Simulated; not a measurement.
# AlAs (honeycomb monolayer): band edges against the vacuum level

Wanted: ionisation potential and electron affinity of AlAs (honeycomb monolayer) from density functionals and G0W0.

Calculated with an electronic-structure code; density functionals and G0W0, plane waves, PAW, Coulomb interaction cut off across the vacuum.

## Step 1: The structure

The cell holds 2 atoms: 1 Al and 1 As. Its edges and angles: a = 4.057 Å, b = 4.057 Å, c = 24.100 Å, α = 90.0°, β = 90.0°, γ = 120.0°. Vacuum lies along c.

The structure was relaxed with PBE. The runs that relaxed it are not among those shown. The Coulomb interaction is cut off across the vacuum.

## Step 2: PBE, 6×6×1 mesh

The cheap functional maps the bands first; the places of the edges decide which points the dearer methods must see.

This step: DFT, PBE, plane waves, PAW; PAW set soft_1.

File input.yaml:

```yaml
crystal:
  lattice:
    - [4.0571401681, 0.0, 0.0]
    - [-2.0285700841, 3.5135864523, 0.0]
    - [0.0, 0.0, 24.1]
  atoms:
    - { symbol: Al, position: [0.3333333333, 0.6666666667, 0.4909460612] }
    - { symbol: As, position: [0.6666666667, 0.3333333333, 0.5090539388] }
  periodic: [true, true, false]
kpoints:
  mp_grid: { grid: [6, 6, 1] }
  band_path:
    path:
      - [0, 0, 0]
      - [0.5, 0, 0]
      - [0.3333333333333, 0.3333333333333, 0]
      - [0, 0, 0]
    npoints: 10
hamiltonian:
  xc: pbe
  pseudopotentials: { kind: paw, paw: { folder: soft_1 } }
scf:
  occupations: { method: fermi_dirac, width: 0.02 }
  n_extra_bands: 4
output:
  eigenvalues: true
  write_density: true
  write_potential: true
  elf: true
  volumetric_format: npy
```

Command:

```bash
$ dft run input.yaml --threads 8 --pin off --max-ram 17510MiB --backend cpu --events-out ev --progress --plain --runs-dir out
```

Numbers of over 12 decimals in the logs are rounded to 6 here.

The log of the run:

```text
scf.n_extra_bands = 4 over 9 filled bands (N_el = 18.0): the run solves 13 bands
Engine: dft, aarch64-unknown-linux-gnu
Pseudopotentials: kind: paw
Pseudopotential: Al, paw, valence charge 3, recommended cutoff 420 eV (normal), soft_1/Al.paw
Pseudopotential: As, paw, valence charge 15, recommended cutoff 420 eV (normal), soft_1/As.paw
Functional definition: PBE
  parameter kappa = 0.804
  parameter beta = 0.066725
  exchange = pbe_x(kappa = kappa, mu = beta*pi^2/3)
  correlation = pbe_c(beta = beta)
Crystal: 2 atoms, lattice volume = 343.548 Å³
Basis set: ecut = 420 eV, 6681 PW (Γ)
Bands: 13, of which v1, the nominal top of the filled ones, is band 9 counted from 1 (8 counted from 0)
Symmetry: 6 space group operations
Space group: P3m1 (ITA 156), of the structure as read, at distance tolerance 7.0e-5 Å
k-points: 7 of 36 (time reversal used)
Non-local potential: Al, projectors of the file, l = 0: 2, l = 1: 2, l = 2: 1
Non-local potential: As, projectors of the file, l = 0: 2, l = 1: 2, l = 2: 3, l = 3: 1
PAW form: soft (Blöchl's): semilocal exchange-correlation on the pseudo side does not see the compensation charge
PAW one-centre angular grid: Al, 110 points (default); XC on 64 Gauss nodes
PAW one-centre angular grid: As, 590 points (default); XC on 64 Gauss nodes
Initial density: superposition of atomic densities (neutral atoms: chi_scale 0, normalization atom)
Initial wavefunctions: pseudopotential atomic-orbital guess
Functional: x = pbe(κ = 0.804, μ = 0.219515), c = pbe(β = 0.066725)
SCF iter   1: F=—  HF=-5394.075102 eV  |F-HF|=—  |Δ(HF+E_count)|=         —  Δρ=1.57e-2  dr2=1.73e0  ethr=3.10e-3  ⟨swp⟩=10.7  Hψ=815  notcnv=0
preconditioner: auto → none  [insulator: Δε(μ)=1.932 eV  Ē_g=9.303 eV  σ=0.020 eV  W_gap=1.00  n_scr=12 (ndim 8)  ℏωp=5.7 eV  f_vac=0.769  D(μ)=0.00/eV (n_scr^D=0)  ε∞_Penn≈1.4]
SCF iter   2: F=—  HF=-5393.761253 eV  |F-HF|=—  |Δ(HF+E_count)|=   3.14e-1  Δρ=7.69e-3  dr2=7.69e-1  ethr=3.10e-3  ⟨swp⟩=4.4  Hψ=258  notcnv=0
SCF iter   3: F=—  HF=-5393.666272 eV  |F-HF|=—  |Δ(HF+E_count)|=   9.50e-2  Δρ=4.81e-3  dr2=2.92e-1  ethr=3.10e-3  ⟨swp⟩=4.1  Hψ=327  notcnv=0
SCF iter   4: F=—  HF=-5393.617726 eV  |F-HF|=—  |Δ(HF+E_count)|=   4.85e-2  Δρ=2.40e-3  dr2=4.46e-2  ethr=1.62e-3  ⟨swp⟩=3.1  Hψ=177  notcnv=0
SCF iter   5: F=—  HF=-5393.609531 eV  |F-HF|=—  |Δ(HF+E_count)|=   8.19e-3  Δρ=6.30e-4  dr2=1.98e-3  ethr=2.48e-4  ⟨swp⟩=2.9  Hψ=167  notcnv=0
SCF iter   6: F=—  HF=-5393.609350 eV  |F-HF|=—  |Δ(HF+E_count)|=   1.82e-4  Δρ=1.14e-4  dr2=6.08e-5  ethr=1.10e-5  ⟨swp⟩=2.7  Hψ=165  notcnv=0
SCF iter   7: F=—  HF=-5393.609370 eV  |F-HF|=—  |Δ(HF+E_count)|=   2.09e-5  Δρ=2.42e-5  dr2=1.52e-6  ethr=3.38e-7  ⟨swp⟩=2.7  Hψ=130  notcnv=0
SCF iter   8: F=-5393.609371 eV  HF=-5393.609371 eV  |F-HF|=3.38e-9  |Δ(HF+E_count)|=   3.36e-7  Δρ=2.14e-6  dr2=2.54e-8  ethr=5.56e-10  ⟨swp⟩=6.3  Hψ=559  notcnv=0
SCF 1 converged in 8 iterations: F = -5393.609371 eV  dr2 = 2.54e-8
[...]
NSCF: frozen V_eff on 31 k-points
WARN: The output density's exchange-correlation potential varies sharply where the density is thin. Do not read a vacuum level from v_tot or v_xc, or from such a field of the output density. On a cell that repeats whose density bears no net charge and no dipole along the vacuum's axis use v_es (v_loc + v_h of the components); under efield.dipole_correction with no amplitude use v_es + v_field, which holds any externa [...]
SCF converged after 8 iterations
Free energy (F): -5393.609371 eV
Harris-Foulkes:  -5393.609371 eV  (|F-HF|=3.38e-9)
Internal energy: -5393.609371 eV  (E = F + TS)
E sigma→0 (E₀):  -5393.609371 eV
Fermi energy:    -4.335522 eV
--- Per-component energies (eV) ---
  E_band       = -469.123974
  E_kinetic    = 118.261535
  E_local      = -13446.790643  (includes V_loc(G=0)·N_el)
  E_nonlocal   = -383.052352
  E_hartree    = 6729.574958
  E_xc         = -106.613324
  E_vxc        = -100.833577  (∫ρ·V_xc dr)
  E_paw        = -2482.896369  (= ΣΔE_a)
  E_vpaw       = -115.853532  (= ΣTr[D̂ρ^β])
  E_aug_tail   = -0.000008  (compensation charges beyond the density's cutoff)
  E_ewald      = 4177.906832
  E_smearing   = -0.000000  (= −TS)
  E_closure    = 0.000000  (closes the sum)
  Σ components = -5393.609371   (vs F -5393.609371, Δ=0.00e0)
--- Band table (eV; the first three rows and the last of 7) ---
  k-point 0: bands = [... 5 lower, -16.0541, -7.2230, -5.7752, -5.7752, -3.4932, -1.4596, -0.4718, -0.4718]
  k-point 1: bands = [... 5 lower, -15.8400, -7.6028, -6.7592, -6.1149, -2.5094, -1.3186 (-1.3187°), -0.2741, 0.1627]
  k-point 2: bands = [... 5 lower, -15.3115, -9.4543, -6.6372, -6.1373, -2.7413, -1.9717, 0.1003, 1.0629]
  k-point 6: bands = [... 5 lower, -14.7866, -10.1217, -8.3967, -5.1917, -3.0313, -0.1576, 1.0718, 1.7462]
  ° read free of the cell's end (the report's vacuum.weakly_bound_levels)
```

It took 1.7 s on 8 threads of Arm Neoverse V1, shared host; peak memory 0.58 GiB; 11 s of CPU time.

This step gave:

```yaml
filled_bands: 9
gap: 1.698 eV
valence_top_at: K
conduction_bottom_at: Γ
least_direct_gap: 2.160 eV
cell_height: 24.1 Å
thickness_between_outer_atoms: 0.4364 Å
ionisation_potential_top_face: 5.581 eV
electron_affinity_top_face: 3.883 eV
```

The gap is indirect, with the least direct gap 0.46 eV higher.

The planar mean of the electrostatic potential energy by height above the sheet's middle:

```
height above the sheet's middle (Å)  planar mean of the electrostatic potential energy (eV)
                               -7.0                                                  -0.389
                               -6.5                                                  -0.389
                               -6.0                                                  -0.389
                               -5.5                                                  -0.389
                               -5.0                                                  -0.389
                               -4.5                                                  -0.390
                               -4.0                                                  -0.391
                               -3.5                                                  -0.397
                               -3.0                                                  -0.417
                               -2.5                                                  -0.491
                               -2.0                                                  -0.755
                               -1.5                                                   -1.65
                               -1.0                                                   -4.68
                               -0.5                                                   -9.09
                                0.0                                                   -9.36
                                0.5                                                   -8.40
                                1.0                                                   -4.63
                                1.5                                                  -0.889
                                2.0                                                  0.0597
                                2.5                                                   0.307
                                3.0                                                   0.369
                                3.5                                                   0.384
                                4.0                                                   0.388
                                4.5                                                   0.389
                                5.0                                                   0.389
                                5.5                                                   0.389
                                6.0                                                   0.389
                                6.5                                                   0.389
                                7.0                                                   0.389
```

## Step 3: HSE06, 3×3×1 mesh

HSE06 mixes in a quarter of exact exchange at short range. Exchange couples all pairs of k points, which makes a full band path dear, so levels are read on the mesh and at chosen points.

This step: DFT, HSE06, plane waves, PAW; PAW set soft_1.

File input.yaml:

```yaml
crystal:
  lattice:
    - [4.0571401681, 0.0, 0.0]
    - [-2.0285700841, 3.5135864523, 0.0]
    - [0.0, 0.0, 24.1]
  atoms:
    - { symbol: Al, position: [0.3333333333, 0.6666666667, 0.4909460612] }
    - { symbol: As, position: [0.6666666667, 0.3333333333, 0.5090539388] }
  periodic: [true, true, false]
kpoints:
  mp_grid: { grid: [3, 3, 1] }
  band_path:
    path: [[0.0, 0.0, 0.0], [0.5, 0.0, 0.0], [0.3333333333, 0.3333333333, 0.0]]
    npoints: 1
hamiltonian:
  xc: hse06
  pseudopotentials: { kind: paw, paw: { folder: soft_1 } }
scf:
  occupations: { method: fixed }
  n_extra_bands: 4
  convergence: { dr2_threshold: 1.0e-10 }
output:
  eigenvalues: true
```

The log of the run:

```text
[...]
davidson cushion auto → on  (no smearing: the cushion is to keep the highest requested band from converging to the state above it; pin scf.eigensolver.cushion to override)
Crystal: 2 atoms, lattice volume = 343.548 Å³
Basis set: ecut = 420 eV, 6681 PW (Γ)
Bands: 13, of which v1, the nominal top of the filled ones, is band 9 counted from 1 (8 counted from 0)
Symmetry: 6 space group operations
[...]
k-points: 3 of 9 (time reversal used)
[...]
iter 1 solved again at ethr=1.06e-2 eV; its pass at ethr=1.00e-1 eV (dr2=1.90e0 eV) is discarded
[...]
SCF iter   6: F=-5393.392885 eV  HF=-5393.392873 eV  |F-HF|=1.25e-5  |Δ(HF+E_count)|=   8.75e-5  Δρ=1.48e-4  dr2=6.85e-5  ethr=9.36e-6  ⟨swp⟩=3.0  Hψ=96  notcnv=0
SCF 1 stopped early in 6 iterations: F = -5393.392885 eV  dr2 = 6.85e-5
[...]
SCF 3 converged in 7 iterations: F = -5395.034332 eV  dr2 = 2.53e-11
hybrid outer 2: dexx = +3.714e-7 eV, tail = 8.53e-9 eV, Δε = 4.02e-3 eV (about 1.14e-4 eV left of the loop's levels)
NSCF: frozen V_eff on 3 k-points
hybrid SCF converged: 2 outer / 14 inner (+6 warm-up), last move |dexx| = 3.71e-7 eV, tail = 8.53e-9 eV
Stability not checked: this state was not tested for a lower state beside it, because the functional holds exact exchange (a hybrid, or Hartree-Fock), whose exchange loop this test does not read (fock_operator; see scf.lower_state_search)
Free energy (F): -5395.034332 eV
Frozen-core exchange: fock
[...]
Internal energy: -5395.034332 eV  (E = F + TS)
E sigma→0 (E₀):  -5395.034332 eV
Fermi energy:    -5.569199 eV
[...]
--- Band table (eV) ---
  k-point 0: bands = [... 5 lower, -17.4957, -7.8247, -6.2590, -6.2590, -3.0284, -1.2629, -0.1297, 0.0169]
  k-point 1: bands = [... 5 lower, -16.6492, -10.2129, -7.1880, -6.5943, -2.3555, -1.6452, 0.2770, 1.1417]
  k-point 2: bands = [... 5 lower, -16.0426, -10.9825, -9.0533, -5.5692, -2.7436, 0.1217, 1.6450, 2.1842]
  the weakly bound empty levels are not read free of the cell's end (exact_exchange)
```

Elapsed: 8.3 s, on 8 threads; peak memory 0.85 GiB.

This step gave:

```
gap                             : 2.541 eV
valence top at                  : K
conduction bottom at            : Γ
least direct gap                : 2.826 eV
cell height                     : 24.1 Å
thickness between outer atoms   : 0.4364 Å
ionisation potential (top face) : 6.016 eV
electron affinity (top face)    : 3.476 eV
exact-exchange fraction         : 0.25
```

The gap stands +0.84 eV against PBE.

## Step 4: PBE0, 3×3×1 mesh

PBE0 differs from HSE06 by long-range exchange, so the pair shows what that tail is worth.

This step: DFT, PBE0, plane waves, PAW; PAW set soft_1.

input.yaml: that of step 3 with these lines changed.

```diff
@@ -15,3 +15,3 @@
 hamiltonian:
-  xc: hse06
+  xc: pbe0
   pseudopotentials: { kind: paw, paw: { folder: soft_1 } }
@@ -20,3 +20,2 @@
   n_extra_bands: 4
-  convergence: { dr2_threshold: 1.0e-10 }
 output:
```

The log of the run:

```text
[...]
Crystal: 2 atoms, lattice volume = 343.548 Å³
Basis set: ecut = 420 eV, 6681 PW (Γ)
Bands: 13, of which v1, the nominal top of the filled ones, is band 9 counted from 1 (8 counted from 0)
Symmetry: 6 space group operations
[...]
k-points: 3 of 9 (time reversal used)
[...]
Internal energy: -5395.162497 eV  (E = F + TS)
E sigma→0 (E₀):  -5395.162497 eV
Fermi energy:    -5.926965 eV
[...]
--- Band table (eV) ---
  k-point 0: bands = [... 5 lower, -17.9257, -8.2467, -6.6276, -6.6276, -2.6781, -0.9674, -0.0010, 0.3909]
  k-point 1: bands = [... 5 lower, -17.0768, -10.6197, -7.5654, -6.9760, -1.9984, -1.2909, 0.5609, 1.2942]
  k-point 2: bands = [... 5 lower, -16.4687, -11.3968, -9.4459, -5.9270, -2.3953, 0.4713, 2.0233, 2.5466]
  the weakly bound empty levels are not read free of the cell's end (exact_exchange)
[key lines of the parts left out:]
Free energy (F): -5395.162497 eV
```

Run time: 8.6 s. Hardware: 8 threads; peak memory 0.85 GiB.

This step gave:

- gap: 3.249 eV
- valence top at: K
- conduction bottom at: Γ
- least direct gap: 3.532 eV
- ionisation potential (top face): 6.377 eV
- electron affinity (top face): 3.128 eV

The gap stands +1.55 eV against PBE.

## Step 5: G0W0@PBE, 118 bands, 6×6×1 mesh

G0W0 replaces the xc potential by the self-energy, built once from these orbitals. Only a window of levels is corrected, while the sums run over the empty bands that the input names. This step takes PAW set soft_1 files.

This step: G0W0 on PBE, plane waves, PAW; PAW set soft_1.

File input.yaml:

```yaml
crystal:
  lattice:
    - [4.0571401681, 0.0, 0.0]
    - [-2.0285700841, 3.5135864523, 0.0]
    - [0.0, 0.0, 24.1]
  atoms:
    - { symbol: Al, position: [0.3333333333, 0.6666666667, 0.4909460612] }
    - { symbol: As, position: [0.6666666667, 0.3333333333, 0.5090539388] }
  periodic: [true, true, false]
kpoints:
  mp_grid: { grid: [6, 6, 1] }
hamiltonian:
  xc: pbe
  pseudopotentials: { kind: paw, paw: { folder: soft_1 } }
scf:
  occupations: { method: fixed }
gw:
  n_empty_bands: 109
  ecut_chi: 27.0
  qp_bands: [v2, c2]
  qp_kpoints: band_edges
  screening: { model: contour_deformation }
```

The log of the run:

```text
[...]
Crystal: 2 atoms, lattice volume = 343.548 Å³
Basis set: ecut = 420 eV, 6681 PW (Γ)
Bands: 13, of which v1, the nominal top of the filled ones, is band 9 counted from 1 (8 counted from 0)
Symmetry: 6 space group operations
[...]
k-points: 7 of 36 (time reversal used)
[...]
1    11     -1.3187    -4.3036    -2.7774    -7.7194  0.7493    -0.6603    -0.6803  root
[...]
6     8     -8.3967   -14.9149     2.7189   -11.7290  0.6536    -8.8720    -8.8638  root
     6     9     -5.1917   -13.8442     1.5368   -11.8987  0.7189    -5.6066    -5.6005  root
     6    10     -3.0314    -5.2330    -2.9795    -8.8691  0.7247    -2.3571    -2.3747  root
     6    11     -0.1576    -3.2157    -3.1372    -6.8727  0.7310     0.3501     0.3622  root
[key lines of the parts left out:]
SCF converged after 8 iterations
Free energy (F): -5393.609371 eV
Fermi energy:    -5.191696 eV
```

Run time: 11 s. Hardware: 8 threads; peak memory 1.5 GiB; 80 s of CPU time.

Numbers from this step:

* bands summed: 118
* plane waves in the screening matrix: 111
* G0W0 gap on the mesh: 3.071 eV
* k of the valence top: 0.3333, 0.3333, 0
* k of the conduction bottom: 0, 0, 0
* starting gap on the mesh: 1.698 eV
* least direct G0W0 gap on the computed points: 3.226 eV

The gap on the mesh goes from 1.70 eV to 3.07 eV, a correction of +1.37 eV. Between the two edge states, bare exchange in place of the xc potential would open the gap by 5.77 eV, and correlation takes back 4.40 eV.

(Continued in part 2 of 2.)

[Paths, hosts, dates, memory and timing lines, banners, echoed tables and standing remarks are left out of the program output.]

[Logs are printed without paths, hosts, clocks, repeated set-up lines and the standing remarks that a program may print on its own settings, such as how far it seeks lower states.]

[Runs of the session that timed out or met a known fault of the program may be left out.]

[Cells called generated may have been cut or substituted from an entry of the Crystallography Open Database or the Materials Project.]

[Hosts, paths, dates, database ids (printed as entryN), source tags and the programs' standing remarks are cut or masked in the printed files.]
